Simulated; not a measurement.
## How fast states decay through Sr2AgBrO2

Wanted: the relaxed cell of Sr2AgBrO2, its band edges and its decay constants. It is built by putting Ag for Cu, Sr for Ba in the Ba2CuBrO2 structure of space group R-3m, with the volume rescaled by atomic radii. The parent structure comes from the Materials Project.

Program: an electronic-structure code. Level of theory: PBEsol DFT, plane waves, PAW files, in the first sound run; inputs show where later runs differ. Results are calculated unless marked as measured.

The structure was built from a prototype and need not be the compound's stable phase.

## 1. The structure

It takes space group R-3m (No. 166, trigonal). The conventional cell has a = 4.235 Å, b = 4.235 Å, c = 28.858 Å, α = 90.00°, β = 90.00°, γ = 120.00°. Nearest to Sr lie 3 O at 2.54 Å and 3 Br at 3.40 Å. Nearest to Ag lie 2 O at 1.77 Å. Br has 6 Sr at 3.40 Å nearest. Nearest to O lie 1 Ag at 1.77 Å and 3 Sr at 2.54 Å. It derives from Ba2CuBrO2. Ag for Cu, Sr for Ba in the Ba2CuBrO2 structure of space group R-3m. Farther neighbours and most contacts between anions are not listed.

## 2. Cell and atoms at rest

The substituted atoms don't fit the parent's cell, so cell and atoms relax together. A small smearing keeps the run stable in case the gap closes on the way.

input.yaml reads:

```yaml
crystal:
  lattice:
    - [2.1176795246, 1.2226428436, 9.6191753979]
    - [-2.1176795246, 1.2226428436, 9.6191753979]
    - [0.0, -2.4452856872, 9.6191753979]
  atoms:
    - { symbol: Sr, position: [0.251548, 0.251548, 0.251548] }
    - { symbol: Sr, position: [0.748452, 0.748452, 0.748452] }
    - { symbol: Ag, position: [0.5, 0.5, 0.5] }
    - { symbol: Br, position: [0.0, 0.0, 0.0] }
    - { symbol: O, position: [0.561179, 0.561179, 0.561179] }
    - { symbol: O, position: [0.438821, 0.438821, 0.438821] }
kpoints:
  mp_grid: { grid: [6, 6, 6] }
scf:
  occupations: { method: gaussian, width: 0.03 }
hamiltonian:
  xc: pbesol
output:
  forces: true
  stress: true
relax:
  f_tol: 0.02
  max_steps: 60
  cell: {}
```

The run is started by

```sh
$ dft run input.yaml --threads 2 --pin off --max-ram 4096MiB --backend cpu --events-out ev --progress --plain --runs-dir out
```

Numbers of over 12 decimals in the logs are rounded to 6 here.

What it wrote:

```text
basis.fft_grid_basis auto: the FFT boxes are laid along the combinations [[1, 0, -1], [0, 1, -1], [0, 0, 1]] of the cell's own vectors, 4.235, 4.235 and 9.925 Å long. The dense box has 30×30×72 points. Along the cell's own vectors, as sized, it would have 72×72×72, 5.76 times as many. Of the 12 symmetry operations that the crystal satisfies within crystal.symmetry.tolerance (time reversal apart; of a slab, those that [...]
Engine: dft, aarch64-unknown-linux-gnu
Pseudopotentials: kind: paw
Pseudopotential: Sr, paw, valence charge 10, recommended cutoff 420 eV (normal), Sr.paw
Pseudopotential: Ag, paw, valence charge 19, recommended cutoff 420 eV (normal), Ag.paw
Pseudopotential: Br, paw, valence charge 7, recommended cutoff 420 eV (normal), Br.paw
Pseudopotential: O, paw, valence charge 6, recommended cutoff 420 eV (normal), O.paw
Functional definition: PBEsol
  exchange = pbesol_x
  correlation = pbesol_c
Crystal: 6 atoms, lattice volume = 149.434 Å³
Basis set: ecut = 420 eV, 2907 PW (Γ), FFT grids on a1−a3, a2−a3, a3, exchange–correlation on 60×60×144 points (8 copies of the dense FFT grid, shifted against one another)
Bands: 35, of which v1, the nominal top of the filled ones, is band 29 counted from 1 (28 counted from 0)
Symmetry: 12 space group operations
Space group: R-3m (ITA 166), of the structure as read, at distance tolerance 5.3e-5 Å
k-points: 32 of 216
Non-local potential: Sr, projectors of the file, l = 0: 3, l = 1: 2, l = 2: 2
Non-local potential: Ag, projectors of the file, l = 0: 3, l = 1: 2, l = 2: 2, l = 3: 1
Non-local potential: Br, projectors of the file, l = 0: 2, l = 1: 2, l = 2: 2
Non-local potential: O, projectors of the file, l = 0: 2, l = 1: 2, l = 2: 1
PAW form: soft (Blöchl's): semilocal exchange-correlation on the pseudo side does not see the compensation charge
PAW frozen core: Sr, regenerated for the run's functional, and the local potential with it (the file was generated under x = pbe(κ = 0.804, μ = 0.219515), c = pbe(β = 0.066725))
PAW frozen core: Ag, regenerated for the run's functional, and the local potential with it (the file was generated under x = pbe(κ = 0.804, μ = 0.219515), c = pbe(β = 0.066725))
PAW frozen core: Br, regenerated for the run's functional, and the local potential with it (the file was generated under x = pbe(κ = 0.804, μ = 0.219515), c = pbe(β = 0.066725))
PAW frozen core: O, regenerated for the run's functional, and the local potential with it (the file was generated under x = pbe(κ = 0.804, μ = 0.219515), c = pbe(β = 0.066725))
PAW one-centre angular grid: Sr, 110 points (default); XC on 64 Gauss nodes
PAW one-centre angular grid: Ag, 590 points (default); XC on 64 Gauss nodes
PAW one-centre angular grid: Br, 110 points (default); XC on 64 Gauss nodes
PAW one-centre angular grid: O, 110 points (default); XC on 64 Gauss nodes
Initial density: superposition of atomic densities (neutral atoms: chi_scale 0, normalization atom), corrected by the library's trained network
Initial wavefunctions: pseudopotential atomic-orbital guess
Functional: x = pbesol(κ = 0.804, μ = 0.123457), c = pbesol(β = 0.046)
SCF iter   1: F=—  HF=-18370.121372 eV  |F-HF|=—  |Δ(HF+E_count)|=         —  Δρ=7.63e-3  dr2=9.00e-2  ethr=1.77e-3  ⟨swp⟩=8.8  Hψ=5831  notcnv=0  defer=1
preconditioner: auto → Resta (q_TF=auto, 2.330 Å⁻¹)  ε∞=3.8  [insulator: Δε(μ)=2.037 eV  Ē_g=12.405 eV  σ=0.030 eV  W_gap=1.00  n_scr=36 (ndim 8)  ℏωp=20.6 eV  f_vac=0.050  D(μ)=0.00/eV (n_scr^D=0)  ε∞_Penn≈3.8]
SCF iter   2: F=—  HF=-18370.109063 eV  |F-HF|=—  |Δ(HF+E_count)|=   1.23e-2  Δρ=2.91e-3  dr2=9.85e-3  ethr=1.55e-4  ⟨swp⟩=2.9  Hψ=2352  notcnv=0  defer=52
SCF iter   3: F=—  HF=-18370.107416 eV  |F-HF|=—  |Δ(HF+E_count)|=   1.65e-3  Δρ=9.66e-4  dr2=2.01e-3  ethr=1.70e-5  ⟨swp⟩=2.0  Hψ=1911  notcnv=0  defer=52
SCF iter   4: F=—  HF=-18370.107345 eV  |F-HF|=—  |Δ(HF+E_count)|=   7.08e-5  Δρ=5.32e-4  dr2=4.45e-4  ethr=3.46e-6  ⟨swp⟩=2.0  Hψ=1516  notcnv=0  defer=52
SCF iter   5: F=—  HF=-18370.107287 eV  |F-HF|=—  |Δ(HF+E_count)|=   5.89e-5  Δρ=1.40e-4  dr2=3.26e-5  ethr=7.67e-7  ⟨swp⟩=2.0  Hψ=1570  notcnv=0  defer=52
SCF iter   6: F=—  HF=-18370.107222 eV  |F-HF|=—  |Δ(HF+E_count)|=   6.50e-5  Δρ=6.95e-5  dr2=9.43e-6  ethr=5.62e-8  ⟨swp⟩=2.0  Hψ=1568  notcnv=0  defer=52
SCF iter   7: F=—  HF=-18370.107221 eV  |F-HF|=—  |Δ(HF+E_count)|=   6.77e-7  Δρ=1.91e-5  dr2=6.08e-7  ethr=1.63e-8  ⟨swp⟩=2.0  Hψ=1551  notcnv=0  defer=52
SCF iter   8: F=-18370.107221 eV  HF=-18370.107221 eV  |F-HF|=1.44e-8  |Δ(HF+E_count)|=   1.66e-7  Δρ=3.13e-6  dr2=1.66e-8  ethr=1.72e-10  ⟨swp⟩=5.2  Hψ=4582  notcnv=0
SCF 1 converged in 8 iterations: F = -18370.107221 eV  dr2 = 1.66e-8
  greatest PAW one-centre occupation: 1.001 electrons in one spin orbital (limit 2), on the Ag atom at site 2 (counted from 0), in its partial waves of l = 0
relax step   1: F+E_penalty+E_count = -18370.10722104 eV  Δ(F+E_penalty+E_count) = +0.000e0 eV  max|allowed force component| = 6.961e0 eV/Å  Δτ_max = 0.0000 Å  P = +3.058 GPa  Ω = 149.434 Å³  (8 SCF iters, dr2 threshold 1.00e-7 eV, accepted)
Crystal: 6 atoms, lattice volume = 133.180 Å³
Basis set: ecut = 420 eV, 2611 PW (Γ), FFT grids on a1−a3, a2−a3, a3, exchange–correlation on 60×60×144 points (8 copies of the dense FFT grid, shifted against one another)
Initial density: handed on by an earlier stage of this run
Initial wavefunctions: those handed on with the density
iter 1 solved again at ethr=3.15e-4 eV; its pass at ethr=3.10e-3 eV (dr2=1.83e-1 eV) is discarded
SCF iter   1: F=—  HF=-18371.482167 eV  |F-HF|=—  |Δ(HF+E_count)|=         —  Δρ=1.41e-2  dr2=1.87e-1  ethr=3.15e-4  ⟨swp⟩=1.9  Hψ=7041  notcnv=0
preconditioner: auto → Resta (q_TF=auto, 2.375 Å⁻¹)  ε∞=4.0  [insulator: Δε(μ)=2.427 eV  Ē_g=12.651 eV  σ=0.030 eV  W_gap=1.00  n_scr=36 (ndim 8)  ℏωp=21.8 eV  f_vac=0.005  D(μ)=0.00/eV (n_scr^D=0)  ε∞_Penn≈4.0]
SCF iter   2: F=—  HF=-18371.437784 eV  |F-HF|=—  |Δ(HF+E_count)|=   4.44e-2  Δρ=6.05e-3  dr2=4.05e-2  ethr=3.15e-4  ⟨swp⟩=3.2  Hψ=1858  notcnv=0  defer=1
SCF iter   3: F=—  HF=-18371.426898 eV  |F-HF|=—  |Δ(HF+E_count)|=   1.09e-2  Δρ=1.73e-3  dr2=5.71e-3  ethr=6.98e-5  ⟨swp⟩=3.4  Hψ=2273  notcnv=0  defer=3
SCF iter   4: F=—  HF=-18371.425444 eV  |F-HF|=—  |Δ(HF+E_count)|=   1.45e-3  Δρ=4.52e-4  dr2=4.97e-4  ethr=9.84e-6  ⟨swp⟩=3.2  Hψ=2015  notcnv=0  defer=28
SCF iter   5: F=—  HF=-18371.425457 eV  |F-HF|=—  |Δ(HF+E_count)|=   1.26e-5  Δρ=1.92e-4  dr2=4.68e-5  ethr=8.57e-7  ⟨swp⟩=2.4  Hψ=1947  notcnv=0  defer=28
[...]
SCF iter   3: F=—  HF=-18371.755922 eV  |F-HF|=—  |Δ(HF+E_count)|=   1.86e-2  Δρ=4.69e-3  dr2=2.57e-2  ethr=1.70e-4  ⟨swp⟩=3.0  Hψ=2330  notcnv=0  defer=50
SCF iter   4: F=—  HF=-18371.751326 eV  |F-HF|=—  |Δ(HF+E_count)|=   4.60e-3  Δρ=1.25e-3  dr2=1.44e-3  ethr=4.43e-5  ⟨swp⟩=2.4  Hψ=1941  notcnv=0  defer=51
SCF iter   5: F=—  HF=-18371.751722 eV  |F-HF|=—  |Δ(HF+E_count)|=   3.96e-4  Δρ=5.05e-4  dr2=3.22e-4  ethr=2.49e-6  ⟨swp⟩=2.0  Hψ=1708  notcnv=0  defer=51
SCF iter   6: F=—  HF=-18371.751714 eV  |F-HF|=—  |Δ(HF+E_count)|=   7.16e-6  Δρ=1.35e-4  dr2=2.54e-5  ethr=5.55e-7  ⟨swp⟩=2.2  Hψ=1988  notcnv=0  defer=51
SCF iter   7: F=—  HF=-18371.751734 eV  |F-HF|=—  |Δ(HF+E_count)|=   1.94e-5  Δρ=3.46e-5  dr2=2.44e-6  ethr=4.38e-8  ⟨swp⟩=2.0  Hψ=1747  notcnv=0  defer=51
SCF iter   8: F=-18371.751734 eV  HF=-18371.751734 eV  |F-HF|=1.76e-8  |Δ(HF+E_count)|=   1.81e-7  Δρ=7.23e-6  dr2=1.16e-7  ethr=1.03e-9  ⟨swp⟩=5.0  Hψ=4435  notcnv=0
SCF 3 converged in 8 iterations: F = -18371.751734 eV  dr2 = 1.16e-7
relax step   3: F+E_penalty+E_count = -18371.75173395 eV  Δ(F+E_penalty+E_count) = -3.263e-1 eV  max|allowed force component| = 8.442e-1 eV/Å  Δτ_max = 0.1957 Å  P = +1.351 GPa  Ω = 133.568 Å³  energy of the carried Pulay correction = +1.905e-2 eV  (8 SCF iters, dr2 threshold 6.00e-7 eV, accepted)
[...]
relax step   4: F+E_penalty+E_count = -18371.79661906 eV  Δ(F+E_penalty+E_count) = -4.489e-2 eV  max|allowed force component| = 3.300e-1 eV/Å  Δτ_max = 0.0110 Å  P = +0.795 GPa  Ω = 134.125 Å³  energy of the carried Pulay correction = +1.835e-2 eV  (6 SCF iters, dr2 threshold 6.00e-7 eV, accepted)
[...]
relax step   5: F+E_penalty+E_count = -18371.79626235 eV  Δ(F+E_penalty+E_count) = +3.567e-4 eV  max|allowed force component| = 2.342e-1 eV/Å  Δτ_max = 0.0368 Å  P = -0.137 GPa  Ω = 135.593 Å³  energy of the carried Pulay correction = +1.650e-2 eV  (6 SCF iters, dr2 threshold 6.00e-7 eV, accepted)
[...]
relax step   6: F+E_penalty+E_count = -18371.80440766 eV  Δ(F+E_penalty+E_count) = -8.145e-3 eV  max|allowed force component| = 2.348e-3 eV/Å  Δτ_max = 0.0272 Å  P = +0.038 GPa  Ω = 135.426 Å³  energy of the carried Pulay correction = +1.671e-2 eV  (7 SCF iters, dr2 threshold 6.00e-7 eV, accepted)
[...]
relax step   7: F+E_penalty+E_count = -18371.80445651 eV  Δ(F+E_penalty+E_count) = -4.885e-5 eV  max|allowed force component| = 4.866e-4 eV/Å  Δτ_max = 0.0036 Å  P = +0.007 GPa  Ω = 135.518 Å³  energy of the carried Pulay correction = +1.660e-2 eV  (6 SCF iters, dr2 threshold 5.33e-8 eV, accepted)
[...]
relax step   8: F+E_penalty+E_count = -18371.79604502 eV  Δ(F+E_penalty+E_count) = +8.411e-3 eV  max|allowed force component| = 8.577e-4 eV/Å  Δτ_max = 0.0000 Å  P = -0.109 GPa  Ω = 135.518 Å³  stress off target by 1.47e-1 GPa  SCF on the basis re-selected at this cell (its energy is not comparable with the rows above)  (7 SCF iters)
[...]
relax step   9: F+E_penalty+E_count = -18371.79650340 eV  Δ(F+E_penalty+E_count) = -4.584e-4 eV  max|allowed force component| = 2.750e-3 eV/Å  Δτ_max = 0.0015 Å  P = -0.008 GPa  Ω = 135.284 Å³  energy of the carried Pulay correction = +3.088e-4 eV  (6 SCF iters, dr2 threshold 5.37e-8 eV, accepted)
iter 1 solved again at ethr=9.87e-7 eV; its pass at ethr=3.10e-3 eV (dr2=5.72e-4 eV) is discarded
SCF iter   1: F=—  HF=-18371.796175 eV  |F-HF|=—  |Δ(HF+E_count)|=         —  Δρ=1.27e-5  dr2=5.04e-8  ethr=9.87e-7  ⟨swp⟩=4.0  Hψ=9182  notcnv=0
eigensolver tolerance schedule: the retry pair's looser diagonalisation over-reported the residual by 11346.66 of it (diagonalisation noise at an unbounded share of the residual, at the tolerance the schedule requests for it); recorded, not acted on — ethr = c·dr2/N_el stays at c = 1.0e-1
preconditioner: auto → Resta (q_TF=auto, 2.369 Å⁻¹)  ε∞=4.0  [insulator: Δε(μ)=2.842 eV  Ē_g=12.477 eV  σ=0.030 eV  W_gap=1.00  n_scr=36 (ndim 8)  ℏωp=21.7 eV  f_vac=0.024  D(μ)=0.00/eV (n_scr^D=0)  ε∞_Penn≈4.0]
SCF iter   2: F=—  HF=-18371.796188 eV  |F-HF|=—  |Δ(HF+E_count)|=   1.27e-5  Δρ=7.07e-6  dr2=4.07e-8  ethr=8.69e-11  ⟨swp⟩=4.1  Hψ=3346  notcnv=0
SCF iter   3: F=—  HF=-18371.796188 eV  |F-HF|=—  |Δ(HF+E_count)|=   2.34e-9  Δρ=4.05e-6  dr2=4.81e-9  ethr=7.02e-11  ⟨swp⟩=2.0  Hψ=1557  notcnv=0
SCF iter   4: F=—  HF=-18371.796188 eV  |F-HF|=—  |Δ(HF+E_count)|=   8.95e-9  Δρ=7.17e-7  dr2=6.55e-10  ethr=8.30e-12  ⟨swp⟩=2.0  Hψ=1856  notcnv=0
SCF iter   5: F=—  HF=-18371.796188 eV  |F-HF|=—  |Δ(HF+E_count)|=  3.64e-11  Δρ=3.82e-7  dr2=1.94e-10  ethr=1.13e-12  ⟨swp⟩=2.0  Hψ=1525  notcnv=0
SCF iter   6: F=-18371.796188 eV  HF=-18371.796188 eV  |F-HF|=1.09e-11  |Δ(HF+E_count)|=  3.64e-12  Δρ=1.61e-7  dr2=3.54e-11  ethr=1.00e-12  ⟨swp⟩=5.0  Hψ=4339  notcnv=0
SCF 10 converged in 6 iterations: F = -18371.796188 eV  dr2 = 3.54e-11
relax step  10: F+E_penalty+E_count = -18371.79618767 eV  Δ(F+E_penalty+E_count) = +3.157e-4 eV  max|allowed force component| = 2.738e-3 eV/Å  Δτ_max = 0.0000 Å  P = -0.010 GPa  Ω = 135.284 Å³  stress off target by 1.75e-2 GPa  SCF on the basis re-selected at this cell (its energy is not comparable with the rows above)  (6 SCF iters)
basis re-selected at this cell: Δ(F+E_penalty+E_count) = +3.157e-4 eV, ΔP = -0.003 GPa vs the last step (what re-selecting the basis moved, of the pressure what is left beyond the Pulay correction that the steps carried, after the strain that the cell walked since its last selection, with what the two solves' SCF thresholds leave and, on support functions, any second-order correction that the steps lacked; it is no m [...]
SCF converged after 6 iterations
Free energy (F): -18371.796188 eV
Harris-Foulkes:  -18371.796188 eV  (|F-HF|=1.09e-11)
Internal energy: -18371.796188 eV  (E = F + TS)
E sigma→0 (E₀):  -18371.796188 eV
Fermi energy:    7.564119 eV
--- Per-component energies (eV) ---
  E_band       = -601.159359
  E_kinetic    = 1503.638829
  E_local      = -6644.711534  (includes V_loc(G=0)·N_el)
  E_nonlocal   = 657.162719
  E_hartree    = 2655.170292
  E_xc         = -936.117128
  E_vxc        = -850.599734  (∫ρ·V_xc dr)
  E_paw        = -11630.572603  (= ΣΔE_a)
  E_vpaw       = -576.995642  (= ΣTr[D̂ρ^β])
  E_aug_tail   = 0.005173  (compensation charges beyond the density's cutoff)
  E_ewald      = -3977.126215
  E_core_change = 0.754280  (= ΣΔE_core)
  E_smearing   = -0.000000  (= −TS)
  E_closure    = 0.000000  (closes the sum)
  Σ components = -18371.796188   (vs F -18371.796188, Δ=0.00e0)
--- Forces (eV/Å), atoms counted from 1 ---
  atom   1  Sr     0.00000000     0.00000000     0.00273792
  atom   2  Sr     0.00000000    -0.00000000    -0.00273792
  atom   3  Ag    -0.00000000     0.00000000     0.00000000
  atom   4  Br     0.00000000     0.00000000    -0.00000000
  atom   5  O      0.00000000    -0.00000000     0.00140871
  atom   6  O      0.00000000     0.00000000    -0.00140871
  max |Σ_I F_I| component: 2.17e-19 eV/Å
--- Stress (GPa, compression-positive) ---
       -0.017462       0.000000      -0.000000
        0.000000      -0.017462      -0.000000
       -0.000000      -0.000000       0.004180
  P = ⅓ Tr σ = -0.0102 GPa (-0.102 kbar)
--- Relaxed structure (8 steps of the walk, 8 accepted, 2 SCFs on fresh bases) ---
  F+E_penalty+E_count = -18371.79618767 eV   max|allowed force component| = 2.738e-3 eV/Å   (the final SCF, on the basis selected at the relaxed cell)
  cell:  # Å, volume = 135.2839 Å³
    - [1.991891, 1.150019, 9.842933]
    - [-1.991891, 1.150019, 9.842933]
    - [0, -2.300037, 9.842933]
  atoms:
    - { symbol: Sr, position: [0.256534, 0.256534, 0.256534] }
    - { symbol: Sr, position: [0.743466, 0.743466, 0.743466] }
    - { symbol: Ag, position: [0.5, 0.5, 0.5] }
    - { symbol: Br, position: [2.1164919672388354e-19, 2.1164919672388248e-19, 2.1164919672388309e-19] }
    - { symbol: O, position: [0.568189, 0.568189, 0.568189] }
    - { symbol: O, position: [0.431811, 0.431811, 0.431811] }
```

It took 47 s on 2 threads of Arm Neoverse V2, shared host; peak memory 0.49 GiB.

The steps of the relaxation:

```
step  energy less that of the first step (eV)  largest force component (eV/Å)  pressure (GPa)  volume (Å³)
   1                                   0.0000                          6.9612            3.06       149.43
   2                                  -1.3182                          1.6046            4.14       133.18
   3                                  -1.6445                          0.8442            1.35       133.57
   4                                  -1.6894                          0.3300            0.79       134.13
   5                                  -1.6890                          0.2342           -0.14       135.59
   6                                  -1.6972                          0.0023            0.04       135.43
   7                                  -1.6972                          0.0005            0.01       135.52
  8*                                  -1.6888                          0.0009           -0.11       135.52
   9                                  -1.6893                          0.0027           -0.01       135.28
 10*                                  -1.6890                          0.0027           -0.01       135.28
```

Relaxation steps marked * repeat the geometry before them on a plane-wave basis chosen anew for their cell, so energy and pressure can jump there.

Forces are held to the 12 operations that the run works with; a distortion that breaks them can't arise in this run.

```
conventional cell, symmetrised  before   after  change
                         a (Å)   4.235   3.984  -5.9 %
                         b (Å)   4.235   3.984  -5.9 %
                         c (Å)  28.858  29.529  +2.3 %
              volume (Å³/atom)   24.91   22.55  -9.5 %
```

The atoms that moved most (Å, as changes of fractional coordinates times the final cell):

```
atom     dx     dy      dz  length
  O5  0.000  0.000   0.207   0.207
  O6  0.000  0.000  -0.207   0.207
 Sr1  0.000  0.000   0.147   0.147
 Sr2  0.000  0.000  -0.147   0.147
```

Final coordinates:

```xyz
6
Lattice="1.9919 1.1500 9.8429 -1.9919 1.1500 9.8429 0.0000 -2.3000 9.8429" Properties=species:S:1:pos:R:3 pbc="T T T"
Sr    0.0000    0.0000    7.5751
Sr    0.0000    0.0000   21.9537
Ag    0.0000    0.0000   14.7644
Br    0.0000    0.0000    0.0000
O     0.0000    0.0000   16.7779
O     0.0000    0.0000   12.7509
```

This step gave:

```
free energy  : -18371.7962 eV
Fermi energy : 7.564 eV
pressure     : -0.01025 GPa
```

The largest force component on a free atom ends at 0.0027 eV/Å.

(Part 1 of 3 ends here.)

[Logs are printed without paths, hosts, clocks, repeated set-up lines and the standing remarks that a program may print on its own settings, such as how far it seeks lower states.]

[Hosts, paths, dates, database ids (printed as entryN), source tags and the programs' standing remarks are cut or masked in the printed files.]
